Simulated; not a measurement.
## InP monolayer: modes against uniaxial strain along a, the zigzag direction, with the width clamped

Aim: how do the optical modes of InP monolayer shift and split under this strain?

Method: DFT PBE, scalar-relativistic, plane waves, PAW; PAW set soft_1.

### 1. Starting point

The cell holds 2 atoms: 1 In and 1 P. Cell: a = 4.250 Å, b = 4.250 Å, c = 24.800 Å, α = 90.0°, β = 90.0°, γ = 120.0°. Vacuum lies along c. The height across the vacuum is the one that the program set for its solve, not the one typed.

### 2. Bringing the structure to rest

Harmonic phonons are second derivatives at a point where the forces vanish, and they are wanted at zero stress, so atoms and cell are relaxed first. The program lengthens the typed cell of 20.0 Å along the normal to 24.8 Å, as its cut-off of the electrostatics needs, and moves no atom.

Input file input.yaml:

```yaml
crystal:
  lattice:
    - [4.25, 0.0, 0.0]
    - [-2.125, 3.68061, 0.0]
    - [0.0, 0.0, 20.0]
  atoms:
    - { symbol: In, position: [0.333333, 0.666667, 0.5125] }
    - { symbol: P, position: [0.666667, 0.333333, 0.4875] }
  periodic: [true, true, false]
kpoints:
  mp_grid: { grid: [9, 9, 1] }
hamiltonian:
  xc: pbe
  pseudopotentials: { kind: paw, paw: { folder: soft_1 } }
scf:
  occupations: { method: gaussian, width: 0.02 }
output:
  forces: true
  stress: true
  eigenvalues: true
  write_density: true
  write_potential: true
  elf: true
  volumetric_format: npy
relax:
  adjacent_minimum: "off"
  f_tol: 0.005
  max_steps: 80
  cell: { stress_2d_tol: 0.02 }
```

Started as:

```
$ dft run input.yaml --threads 4 --pin off --max-ram 16384MiB --backend cpu --events-out ev --progress --plain --runs-dir out
```

Numbers of over 12 decimals in the logs are rounded to 6 here.

Log:

```text
Warning: crystal.periodic: the lattice vector that does not repeat stood 0.000° off the slab's normal, 20.000 Å along it as the deck builds it. The run solves the slab on a vector along the normal, 24.800 Å long, with every atom where it was (on the deck's vector they left 19.50 Å outside them, and the widest stretch free of ions among them is 0.50 Å). A fractional position that the run reports is one of the run's ce [...]
Warning: the atoms were moved onto the symmetric positions of the space group found under crystal.symmetry.tolerance 1.0e-5 (fractional; no operation is sought that the atoms, as they stand in a round, miss by more than twice it, and no atom is moved by as much as it), and the run uses the moved positions. Before a round's move an operation carried an atom to 4.25e-6 Å from where it should land, the largest such dist [...]
crystal.periodic: the lattice vector that does not repeat stood 0.000° off the slab's normal, 20.000 Å along it as the deck builds it. The run solves the slab on a vector along the normal, 24.800 Å long, with every atom where it was (on the deck's vector they left 19.50 Å outside them, and the widest stretch free of ions among them is 0.50 Å). A fractional position that the run reports is one of the run's cell, which [...]
Engine: dft, aarch64-unknown-linux-gnu
Pseudopotentials: kind: paw
Pseudopotential: In, paw, valence charge 13, recommended cutoff 420 eV (normal), soft_1/In.paw
Pseudopotential: P, paw, valence charge 5, recommended cutoff 420 eV (normal), soft_1/P.paw
Functional definition: PBE
  parameter kappa = 0.804
  parameter beta = 0.066725
  exchange = pbe_x(kappa = kappa, mu = beta*pi^2/3)
  correlation = pbe_c(beta = beta)
Crystal: 2 atoms, lattice volume = 387.936 Å³
Basis set: ecut = 420 eV, 7589 PW (Γ), exchange–correlation on 60×60×360 points (8 copies of the dense FFT grid, shifted against one another)
Bands: 13, of which v1, the nominal top of the filled ones, is band 9 counted from 1 (8 counted from 0)
Symmetry: 6 space group operations
Space group: P3m1 (ITA 156), of the structure as read, at distance tolerance 7.3e-5 Å
k-points: 12 of 81 (time reversal used)
Non-local potential: In, projectors of the file, l = 0: 2, l = 1: 2, l = 2: 2, l = 3: 1
Non-local potential: P, projectors of the file, l = 0: 2, l = 1: 2, l = 2: 1
PAW form: soft (Blöchl's): semilocal exchange-correlation on the pseudo side does not see the compensation charge
PAW one-centre angular grid: In, 590 points (default); XC on 64 Gauss nodes
PAW one-centre angular grid: P, 110 points (default); XC on 64 Gauss nodes
Initial density: superposition of atomic densities (neutral atoms: chi_scale 0, normalization atom)
Initial wavefunctions: pseudopotential atomic-orbital guess
Functional: x = pbe(κ = 0.804, μ = 0.219515), c = pbe(β = 0.066725)
SCF iter   1: F=—  HF=-6353.848962 eV  |F-HF|=—  |Δ(HF+E_count)|=         —  Δρ=1.57e-2  dr2=2.54e0  ethr=3.10e-3  ⟨swp⟩=11.7  Hψ=1604  notcnv=0
preconditioner: auto → none  [insulator: Δε(μ)=1.407 eV  Ē_g=13.606 eV  σ=0.020 eV  W_gap=1.00  n_scr=12 (ndim 8)  ℏωp=8.0 eV  f_vac=0.772  D(μ)=0.00/eV (n_scr^D=0)  ε∞_Penn≈1.3]
SCF iter   2: F=—  HF=-6353.607773 eV  |F-HF|=—  |Δ(HF+E_count)|=   2.41e-1  Δρ=1.11e-2  dr2=2.26e0  ethr=3.10e-3  ⟨swp⟩=4.6  Hψ=528  notcnv=0
SCF iter   3: F=—  HF=-6353.244875 eV  |F-HF|=—  |Δ(HF+E_count)|=   3.63e-1  Δρ=4.86e-3  dr2=2.39e-1  ethr=3.10e-3  ⟨swp⟩=4.8  Hψ=646  notcnv=0
SCF iter   4: F=—  HF=-6353.204011 eV  |F-HF|=—  |Δ(HF+E_count)|=   4.09e-2  Δρ=2.39e-3  dr2=2.10e-2  ethr=1.33e-3  ⟨swp⟩=3.6  Hψ=406  notcnv=0
SCF iter   5: F=—  HF=-6353.202178 eV  |F-HF|=—  |Δ(HF+E_count)|=   1.83e-3  Δρ=3.38e-4  dr2=1.31e-3  ethr=1.17e-4  ⟨swp⟩=4.7  Hψ=401  notcnv=0
SCF iter   6: F=—  HF=-6353.202046 eV  |F-HF|=—  |Δ(HF+E_count)|=   1.32e-4  Δρ=8.58e-5  dr2=3.89e-5  ethr=7.27e-6  ⟨swp⟩=3.2  Hψ=367  notcnv=0
SCF iter   7: F=—  HF=-6353.201997 eV  |F-HF|=—  |Δ(HF+E_count)|=   4.88e-5  Δρ=1.53e-5  dr2=1.10e-6  ethr=2.16e-7  ⟨swp⟩=3.2  Hψ=315  notcnv=0
SCF iter   8: F=—  HF=-6353.201998 eV  |F-HF|=—  |Δ(HF+E_count)|=   8.47e-7  Δρ=4.53e-6  dr2=2.53e-7  ethr=5.56e-10  ⟨swp⟩=20.2  Hψ=1832  notcnv=0
SCF iter   9: F=-6353.201998 eV  HF=-6353.201998 eV  |F-HF|=7.53e-9  |Δ(HF+E_count)|=  6.04e-10  Δρ=1.25e-6  dr2=1.23e-8  ethr=5.56e-10  ⟨swp⟩=13.5  Hψ=1324  notcnv=0
SCF 1 converged in 9 iterations: F = -6353.201998 eV  dr2 = 1.23e-8
  greatest PAW one-centre occupation: 0.982 electrons in one spin orbital (limit 2), on the In atom at site 0 (counted from 0), in its partial waves of l = 2
relax step   1: F+E_penalty+E_count = -6353.20199803 eV  Δ(F+E_penalty+E_count) = +0.000e0 eV  max|allowed force component| = 4.720e-2 eV/Å  Δτ_max = 0.0000 Å  P = -0.494 N/m  Ω = 387.936 Å³  fix = [c, alpha, beta]  reactions: c +0.000 N/m  (9 SCF iters, dr2 threshold 1.00e-7 eV, accepted)
Crystal: 2 atoms, lattice volume = 384.494 Å³
Basis set: ecut = 420 eV, 7481 PW (Γ), exchange–correlation on 60×60×360 points (8 copies of the dense FFT grid, shifted against one another)
Initial density: handed on by an earlier stage of this run
Initial wavefunctions: those handed on with the density
iter 1 solved again at ethr=2.54e-6 eV; its pass at ethr=3.10e-3 eV (dr2=4.57e-4 eV) is discarded
SCF iter   1: F=—  HF=-6353.205307 eV  |F-HF|=—  |Δ(HF+E_count)|=         —  Δρ=2.55e-4  dr2=5.95e-4  ethr=2.54e-6  ⟨swp⟩=3.8  Hψ=1527  notcnv=0
preconditioner: auto → none  [insulator: Δε(μ)=1.007 eV  Ē_g=13.829 eV  σ=0.020 eV  W_gap=1.00  n_scr=12 (ndim 8)  ℏωp=8.0 eV  f_vac=0.791  D(μ)=0.00/eV (n_scr^D=0)  ε∞_Penn≈1.3]
SCF iter   2: F=—  HF=-6353.205207 eV  |F-HF|=—  |Δ(HF+E_count)|=   1.00e-4  Δρ=1.48e-4  dr2=3.56e-4  ethr=2.54e-6  ⟨swp⟩=3.0  Hψ=302  notcnv=0
SCF iter   3: F=—  HF=-6353.205153 eV  |F-HF|=—  |Δ(HF+E_count)|=   5.41e-5  Δρ=6.64e-5  dr2=6.78e-5  ethr=1.98e-6  ⟨swp⟩=3.2  Hψ=286  notcnv=0
SCF iter   4: F=—  HF=-6353.205087 eV  |F-HF|=—  |Δ(HF+E_count)|=   6.62e-5  Δρ=3.16e-5  dr2=3.86e-6  ethr=3.76e-7  ⟨swp⟩=2.8  Hψ=265  notcnv=0
SCF iter   5: F=—  HF=-6353.205088 eV  |F-HF|=—  |Δ(HF+E_count)|=   8.05e-7  Δρ=8.85e-6  dr2=2.15e-7  ethr=2.14e-8  ⟨swp⟩=2.3  Hψ=267  notcnv=0
SCF iter   6: F=-6353.205088 eV  HF=-6353.205088 eV  |F-HF|=3.09e-8  |Δ(HF+E_count)|=   9.79e-8  Δρ=3.37e-6  dr2=4.55e-8  ethr=1.11e-9  ⟨swp⟩=17.5  Hψ=1636  notcnv=0
SCF 2 converged in 6 iterations: F = -6353.205088 eV  dr2 = 4.55e-8
relax step   2: F+E_penalty+E_count = -6353.20508779 eV  Δ(F+E_penalty+E_count) = -3.090e-3 eV  max|allowed force component| = 1.572e-2 eV/Å  Δτ_max = 0.0029 Å  P = -0.161 N/m  Ω = 384.494 Å³  energy of the carried Pulay correction = +5.008e-5 eV  fix = [c, alpha, beta]  reactions: c -0.000 N/m  (6 SCF iters, dr2 threshold 2.00e-7 eV, accepted)
Crystal: 2 atoms, lattice volume = 382.856 Å³
Basis set: ecut = 420 eV, 7445 PW (Γ), exchange–correlation on 60×60×360 points (8 copies of the dense FFT grid, shifted against one another)
iter 1 solved again at ethr=5.87e-7 eV; its pass at ethr=3.10e-3 eV (dr2=1.06e-4 eV) is discarded
SCF iter   1: F=—  HF=-6353.205552 eV  |F-HF|=—  |Δ(HF+E_count)|=         —  Δρ=1.26e-4  dr2=1.42e-4  ethr=5.87e-7  ⟨swp⟩=3.6  Hψ=1507  notcnv=0
preconditioner: auto → none  [insulator: Δε(μ)=1.038 eV  Ē_g=13.846 eV  σ=0.020 eV  W_gap=1.00  n_scr=12 (ndim 8)  ℏωp=8.1 eV  f_vac=0.791  D(μ)=0.00/eV (n_scr^D=0)  ε∞_Penn≈1.3]
SCF iter   2: F=—  HF=-6353.205527 eV  |F-HF|=—  |Δ(HF+E_count)|=   2.42e-5  Δρ=7.18e-5  dr2=8.29e-5  ethr=5.87e-7  ⟨swp⟩=2.8  Hψ=276  notcnv=0
SCF iter   3: F=—  HF=-6353.205519 eV  |F-HF|=—  |Δ(HF+E_count)|=   8.32e-6  Δρ=3.28e-5  dr2=1.63e-5  ethr=4.61e-7  ⟨swp⟩=3.2  Hψ=278  notcnv=0
SCF iter   4: F=—  HF=-6353.205455 eV  |F-HF|=—  |Δ(HF+E_count)|=   6.42e-5  Δρ=1.56e-5  dr2=9.36e-7  ethr=9.05e-8  ⟨swp⟩=2.6  Hψ=249  notcnv=0
SCF iter   5: F=-6353.205455 eV  HF=-6353.205455 eV  |F-HF|=1.78e-8  |Δ(HF+E_count)|=   1.86e-7  Δρ=4.26e-6  dr2=5.06e-8  ethr=3.26e-10  ⟨swp⟩=16.0  Hψ=1969  notcnv=0
SCF 3 converged in 5 iterations: F = -6353.205455 eV  dr2 = 5.06e-8
  Residual-converged pass: ⟨swp⟩=1.1  Hψ=206  notcnv=0  max |occ|·‖R‖ = 6.9e-9 eV (tolerance 1.0e-8 eV)  dr2=5.06e-8  dr2_onsite=8.60e-9  max |Δocc| = 1.5e-302
relax step   3: F+E_penalty+E_count = -6353.20545499 eV  Δ(F+E_penalty+E_count) = -3.672e-4 eV  max|allowed force component| = 3.451e-4 eV/Å  Δτ_max = 0.0015 Å  P = +0.007 N/m  Ω = 382.856 Å³  energy of the carried Pulay correction = +7.407e-5 eV  fix = [c, alpha, beta]  reactions: c +0.000 N/m  (5 SCF iters, dr2 threshold 5.87e-8 eV, accepted)
Initial wavefunctions: pseudopotential atomic-orbital guess (no wavefunctions were taken with the density)
iter 1 solved again at ethr=1.39e-6 eV; its pass at ethr=3.10e-3 eV (dr2=2.50e-4 eV) is discarded
SCF iter   1: F=—  HF=-6353.205438 eV  |F-HF|=—  |Δ(HF+E_count)|=         —  Δρ=7.51e-6  dr2=9.70e-8  ethr=1.39e-6  ⟨swp⟩=4.5  Hψ=2218  notcnv=0
eigensolver tolerance schedule: the retry pair's looser diagonalisation over-reported the residual by 2577.83 of it (diagonalisation noise at an unbounded share of the residual, at the tolerance the schedule requests for it); recorded, not acted on — ethr = c·dr2/N_el stays at c = 1.0e-1
preconditioner: auto → none  [insulator: Δε(μ)=1.038 eV  Ē_g=13.845 eV  σ=0.020 eV  W_gap=1.00  n_scr=12 (ndim 8)  ℏωp=8.1 eV  f_vac=0.791  D(μ)=0.00/eV (n_scr^D=0)  ε∞_Penn≈1.3]
SCF iter   2: F=—  HF=-6353.205383 eV  |F-HF|=—  |Δ(HF+E_count)|=   5.54e-5  Δρ=3.50e-6  dr2=4.69e-8  ethr=5.39e-10  ⟨swp⟩=4.9  Hψ=483  notcnv=0
SCF iter   3: F=—  HF=-6353.205383 eV  |F-HF|=—  |Δ(HF+E_count)|=   4.15e-9  Δρ=1.83e-6  dr2=3.76e-8  ethr=2.60e-10  ⟨swp⟩=3.0  Hψ=291  notcnv=0
SCF iter   4: F=—  HF=-6353.205383 eV  |F-HF|=—  |Δ(HF+E_count)|=   2.90e-9  Δρ=1.05e-6  dr2=8.66e-9  ethr=2.09e-10  ⟨swp⟩=3.3  Hψ=295  notcnv=0
SCF iter   5: F=—  HF=-6353.205383 eV  |F-HF|=—  |Δ(HF+E_count)|=  6.09e-10  Δρ=2.85e-7  dr2=2.54e-10  ethr=4.81e-11  ⟨swp⟩=2.6  Hψ=250  notcnv=0
SCF iter   6: F=—  HF=-6353.205383 eV  |F-HF|=—  |Δ(HF+E_count)|=  1.66e-10  Δρ=8.21e-8  dr2=2.71e-11  ethr=1.41e-12  ⟨swp⟩=3.1  Hψ=315  notcnv=0
SCF iter   7: F=-6353.205383 eV  HF=-6353.205383 eV  |F-HF|=2.09e-11  |Δ(HF+E_count)|=  4.09e-11  Δρ=2.44e-8  dr2=2.20e-12  ethr=1.00e-12  ⟨swp⟩=9.4  Hψ=1203  notcnv=0
SCF 4 converged in 7 iterations: F = -6353.205383 eV  dr2 = 2.20e-12
relax step   4: F+E_penalty+E_count = -6353.20538251 eV  Δ(F+E_penalty+E_count) = +7.248e-5 eV  max|allowed force component| = 2.837e-4 eV/Å  Δτ_max = 0.0000 Å  P = +0.007 N/m  Ω = 382.856 Å³  fix = [c, alpha, beta]  reactions: c +0.000 N/m  stress off target by 6.73e-3 N/m on what of the cell is left free  SCF on the basis re-selected at this cell (its energy is not comparable with the rows above)  (7 SCF iters)
basis re-selected at this cell: Δ(F+E_penalty+E_count) = +7.248e-5 eV, ΔP = -0.000 N/m vs the last step (what re-selecting the basis moved, of the pressure what is left beyond the Pulay correction that the steps carried, after the strain that the cell walked since its last selection, with what the two solves' SCF thresholds leave and, on support functions, any second-order correction that the steps lacked; it is no m [...]
SCF converged after 7 iterations
Free energy (F): -6353.205383 eV
Harris-Foulkes:  -6353.205383 eV  (|F-HF|=2.09e-11)
Internal energy: -6353.205383 eV  (E = F + TS)
E sigma→0 (E₀):  -6353.205383 eV
Fermi energy:    -4.633419 eV
--- Per-component energies (eV) ---
  E_band       = -263.289083
  E_kinetic    = 284.526384
  E_local      = -11790.117996  (includes V_loc(G=0)·N_el)
  E_nonlocal   = 359.445463
  E_hartree    = 5657.779669
  E_xc         = -214.143296
  E_vxc        = -148.012822  (∫ρ·V_xc dr)
  E_paw        = -4767.386685  (= ΣΔE_a)
  E_vpaw       = -284.689614  (= ΣTr[D̂ρ^β])
  E_aug_tail   = 0.000148  (compensation charges beyond the density's cutoff)
  E_ewald      = 4116.690930
  E_smearing   = -0.000000  (= −TS)
  E_closure    = 0.000000  (closes the sum)
  Σ components = -6353.205383   (vs F -6353.205383, Δ=0.00e0)
--- Forces (eV/Å), atoms counted from 1 ---
  atom   1  In     0.00000000     0.00000000     0.00028397
  atom   2  P      0.00000000    -0.00000000    -0.00028351
  max |Σ_I F_I| component: 4.69e-7 eV/Å
--- 2D stress c σ (N/m, compression-positive) ---
        0.006729       0.000000       0.000000
        0.000000       0.006729      -0.000000
        0.000000      -0.000000       0.000000
  P = ½ c Tr σ = 0.0067 N/m
--- Band table (eV; the first three rows and the last of 12) ---
  k-point 0: bands = [... 5 lower, -15.2172, -7.0982, -5.3689, -5.3689, -4.1145, -1.6058, -0.2131, -0.2131]
  k-point 1: bands = [... 5 lower, -15.1140, -7.1757, -6.2154, -5.5681, -3.3007, -1.4916 (-1.4917°), -0.3891, -0.0767]
  k-point 2: bands = [... 5 lower, -14.8177, -8.1479, -6.3764, -5.9952, -2.7391, -1.5255 (-1.5255°), -0.1607, 0.2581]
  k-point 11: bands = [... 5 lower, -13.7102, -10.2958, -8.0075, -5.1526, -3.0057, 0.2346, 0.2670, 1.6205]
  ° read free of the cell's end (the report's vacuum.weakly_bound_levels)
--- Relaxed structure (3 steps of the walk, 3 accepted, 1 SCFs on fresh bases) ---
  F+E_penalty+E_count = -6353.20538251 eV   max|allowed force component| = 2.837e-4 eV/Å   (the final SCF, on the basis selected at the relaxed cell)
  cell:  # Å, volume = 382.8562 Å³
    - [4.222082, 0.0, 0]
    - [-2.111041, 3.656430, 0]
    - [0, 0, 24.8]
  atoms:
    - { symbol: In, position: [0.333333, 0.666667, 0.413126] }
    - { symbol: P, position: [0.666667, 0.333333, 0.393326] }
```

The job ended after 8.9 s (4 threads of Arm Neoverse V2, shared host; peak memory 0.6 GiB).

Step by step:

```tsv
step	energy less that of the first step (eV)	largest force component (eV/Å)	volume (Å³)
1	0.0000	0.0472	387.94
2	-0.0031	0.0157	384.49
3	-0.0035	0.0003	382.86
4*	-0.0034	0.0003	382.86
```

Relaxation steps marked * repeat the geometry before them on a plane-wave basis chosen anew for their cell, so energy and pressure can jump there.

The run keeps the 6 symmetry operations that it works with, so distortions that break them were not tested.

```tsv
cell as run	before	after	change
a (Å)	4.250	4.222	-0.7 %
b (Å)	4.250	4.222	-0.7 %
```

Final coordinates:

```cif
data_structure
_symmetry_space_group_name_H-M 'P 1'
_symmetry_Int_Tables_number 1
_cell_length_a 4.2221
_cell_length_b 4.2221
_cell_length_c 24.8000
_cell_angle_alpha 90.000
_cell_angle_beta 90.000
_cell_angle_gamma 120.000
_cell_volume 382.86
loop_
_atom_site_label
_atom_site_type_symbol
_atom_site_fract_x
_atom_site_fract_y
_atom_site_fract_z
_atom_site_occupancy
In1 In 0.33333 0.66667 0.41313 1
P2 P 0.66667 0.33333 0.39333 1
```

This step gave:

- gap on the k-mesh: 1.038 eV
- area per atom: 7.719 Å²

ELF in the ac plane at fractional y = 0.333, with atoms of P within 0.2 Å of it. It is the smooth field of the valence electrons, not physical close to the nuclei.

Ten even steps from '0' (0.00) to '9' (0.88), each cell a mean:
```
00000000000000
00000000000000
00000000000000
00000000000000
00000000000000
00000000000000
00000000000000
00000000000000
00000000000000
00000000000000
00000000000000
00000000111000
21112234444432
43223578878876
42224788412798
31012589999986
00000134566532
00000000010000
00000000000000
00000000000000
00000000000000
00000000000000
00000000000000
00000000000000
```
Columns run along a (4.2 Å), rows up along c (24.8 Å). Atoms in or near the plane, at fractional coordinates: P at (0.67, 0.39).

Electrostatic potential energy in the ac plane at fractional y = 0.333, with atoms of P within 0.2 Å of it. With pseudopotentials it is smooth inside the atoms' cores, unlike the true potential.

Ten even steps from '0' (-9.8 eV) to '9' (0.5 eV), each cell a mean:
```
99999999999999
99999999999999
99999999999999
99999999999999
99999999999999
99999999999999
99999999999999
99999999999999
99999999999999
99999999999999
98888999999999
88888999999999
88778899999998
54345654323356
54345410000003
88888875434568
99999999999999
99999999999999
99999999999999
99999999999999
99999999999999
99999999999999
99999999999999
99999999999999
```
Columns run along a (4.2 Å; values clipped at the 3rd and 97th percentile), rows up along c (24.8 Å). Atoms in or near the plane, at fractional coordinates: P at (0.67, 0.39).

Valence density in the ac plane at fractional y = 0.333, with atoms of P within 0.2 Å of it. It is the smooth field of the valence electrons, not physical close to the nuclei.

Values in e/Å³, 24 rows by 14 columns, each cell a mean:
```
0.00 0.00 0.00 0.00 0.00 0.00 0.00 0.00 0.00 0.00 0.00 0.00 0.00 0.00
0.00 0.00 0.00 0.00 0.00 0.00 0.00 0.00 0.00 0.00 0.00 0.00 0.00 0.00
0.00 0.00 0.00 0.00 0.00 0.00 0.00 0.00 0.00 0.00 0.00 0.00 0.00 0.00
0.00 0.00 0.00 0.00 0.00 0.00 0.00 0.00 0.00 0.00 0.00 0.00 0.00 0.00
0.00 0.00 0.00 0.00 0.00 0.00 0.00 0.00 0.00 0.00 0.00 0.00 0.00 0.00
0.00 0.00 0.00 0.00 0.00 0.00 0.00 0.00 0.00 0.00 0.00 0.00 0.00 0.00
0.00 0.00 0.00 0.00 0.00 0.00 0.00 0.00 0.00 0.00 0.00 0.00 0.00 0.00
0.00 0.00 0.00 0.00 0.00 0.00 0.00 0.00 0.00 0.00 0.00 0.00 0.00 0.00
0.00 0.00 0.00 0.00 0.00 0.00 0.00 0.00 0.00 0.00 0.00 0.00 0.00 0.00
0.00 0.00 0.00 0.00 0.00 0.00 0.00 0.00 0.00 0.00 0.00 0.00 0.00 0.00
0.00 0.00 0.00 0.00 0.00 0.00 0.00 0.00 0.00 0.00 0.00 0.00 0.00 0.00
0.00 0.00 0.00 0.00 0.00 0.00 0.00 0.00 0.00 0.00 0.00 0.00 0.00 0.00
0.02 0.02 0.02 0.02 0.02 0.03 0.03 0.03 0.03 0.04 0.03 0.03 0.03 0.03
0.14 0.14 0.15 0.14 0.14 0.17 0.22 0.31 0.37 0.38 0.38 0.33 0.24 0.18
0.20 0.16 0.15 0.15 0.18 0.28 0.46 0.65 0.51 0.32 0.43 0.64 0.53 0.33
0.05 0.04 0.03 0.03 0.05 0.08 0.14 0.25 0.34 0.38 0.36 0.28 0.17 0.10
0.01 0.00 0.00 0.00 0.00 0.01 0.01 0.02 0.02 0.02 0.02 0.02 0.01 0.01
0.00 0.00 0.00 0.00 0.00 0.00 0.00 0.00 0.00 0.00 0.00 0.00 0.00 0.00
0.00 0.00 0.00 0.00 0.00 0.00 0.00 0.00 0.00 0.00 0.00 0.00 0.00 0.00
0.00 0.00 0.00 0.00 0.00 0.00 0.00 0.00 0.00 0.00 0.00 0.00 0.00 0.00
0.00 0.00 0.00 0.00 0.00 0.00 0.00 0.00 0.00 0.00 0.00 0.00 0.00 0.00
0.00 0.00 0.00 0.00 0.00 0.00 0.00 0.00 0.00 0.00 0.00 0.00 0.00 0.00
0.00 0.00 0.00 0.00 0.00 0.00 0.00 0.00 0.00 0.00 0.00 0.00 0.00 0.00
0.00 0.00 0.00 0.00 0.00 0.00 0.00 0.00 0.00 0.00 0.00 0.00 0.00 0.00
```
Columns run along a (4.2 Å), rows up along c (24.8 Å). Atoms in or near the plane, at fractional coordinates: P at (0.67, 0.39).

(Continued in part 2 of 3.)

[Logs are printed without paths, hosts, clocks, repeated set-up lines and the standing remarks that a program may print on its own settings, such as how far it seeks lower states.]

[Hosts, paths, dates, database ids (printed as entryN), source tags and the programs' standing remarks are cut or masked in the printed files.]
